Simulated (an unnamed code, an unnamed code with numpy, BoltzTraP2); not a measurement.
# CaCeS3 (invented, perovskite type): Seebeck coefficient, 600 K against p-type doping, fitted and tested on a withheld row

System: CaCeS3 (invented, perovskite type), 1 Ca, 1 Ce and 3 S in the cell, space group Pm-3m. Cell as run: a = 5.191, b = 5.191, c = 5.191 Å, angles 90.0, 90.0, 90.0°, 5 atoms. From the study “Band extrema and thermoelectric coefficients of CaCeS3 (invented, perovskite type)”.

Method: DFT PBEsol, scalar-relativistic, plane waves, PAW (unnamed code). Settings shared by all rows: cutoff 420 eV. The valence top is 3-fold degenerate, so holes have several branches whose masses depend on direction. Spin–orbit coupling, left out here, would split a branch off, which lowers the hole density of states and the p-type Seebeck coefficient. Semilocal functionals usually give gaps that are too small, and light masses that are too light along with them. Spin–orbit coupling is left out, which can shift and split bands of the heavier elements. The run has no spin, although the cell holds d or f elements that can carry moments. The structure was built on a prototype and is not known to exist; its stability against other structures was not tested.

Boltzmann transport in rigid bands with a constant relaxation time, without phonon drag. Mean of the diagonal.

The table, with one value held back:

```tsv
p-type doping (cm⁻³)	Seebeck coefficient, 600 K (μV/K)
1.000e17	858.6
1.000e18	701.4
3.000e18	?
1.000e19	503.8
3.000e19	409.6
1.000e20	307.5
3.000e20	217.0
1.000e21	124.1
```

Q: What Seebeck coefficient, 600 K should the row at p-type doping = 3.000e18 cm⁻³ hold? Fit a suitable law to the other rows.

**Law.** For a non-degenerate semiconductor the Seebeck coefficient moves by (k/e) ln 10 = 198 μV/K for each decade of carriers, a straight line in log10 n. Only rows with |S| over 200 μV/K (a picked bound, near the onset of degeneracy) and past any maximum of |S| are used. In symbols, S = c0 + c1 log10 n, with Seebeck coefficient, 600 K in μV/K.

**Fit.** Least squares on 6 rows: the means are 18.9923 for log10 n and 499.65 for the value; the sums about the means are Sxx = 8.40871 and Sxy = -1572.23. So c1 = Sxy/Sxx = -186.976 and c0 = 499.65 − c1 × 18.9923 = 4050.76.

```tsv
p-type doping (cm⁻³)	log10 n	computed	fit	computed − fit
1.000e17	17	858.6	872.17	-13.57
1.000e18	18	701.4	685.19	16.21
1.000e19	19	503.8	498.22	5.58
3.000e19	19.477	409.6	409.03	0.57
1.000e20	20	307.5	311.24	-3.74
3.000e20	20.477	217.0	222.05	-5.05
```

The slope is -187 μV/K a decade, 94 % of the non-degenerate 198.

**Prediction.** At p-type doping = 3.000e18 cm⁻³, log10 n = 18.477, so the law predicts 596.00 μV/K. The computed value is 607.3 μV/K, 11.30 above the prediction (1.9 % of it). The row lies between fitted rows, so this is an interpolation. The miss is about equal to the rms residual of the fit, 9.29.

Wall times in the study that this comes from, which may hold more runs than are used here (unnamed code, PBEsol, CaCeS3, 5 atoms, cutoff 420 eV), all on 4 threads of Arm Neoverse V2, shared host:

| run | k-mesh | dense mesh | runs | wall time |
| --- | --- | --- | --- | --- |
| SCF | 4×4×4 | – | 1 | 1.1 s |
| cell relaxation | 6×6×6 | – | 3 | 2.9 to 7.5 s each |
| SCF, dense-mesh levels and bands, from a saved state | 6×6×6 | 10×10×10 | 1 | 4.2 s |
| SCF and states at listed k-points, from a saved state | 6×6×6 | – | 1 | 4.9 s |

[Launcher and loader lines and one remark on files are left out of these logs.]

[Logs are printed without paths, hosts, clocks, repeated set-up lines and the standing remarks that a program may print on its own settings, such as how far it seeks lower states.]

[Hosts, paths, dates, database ids (printed as entryN), source tags and the programs' standing remarks are cut or masked in the printed files.]
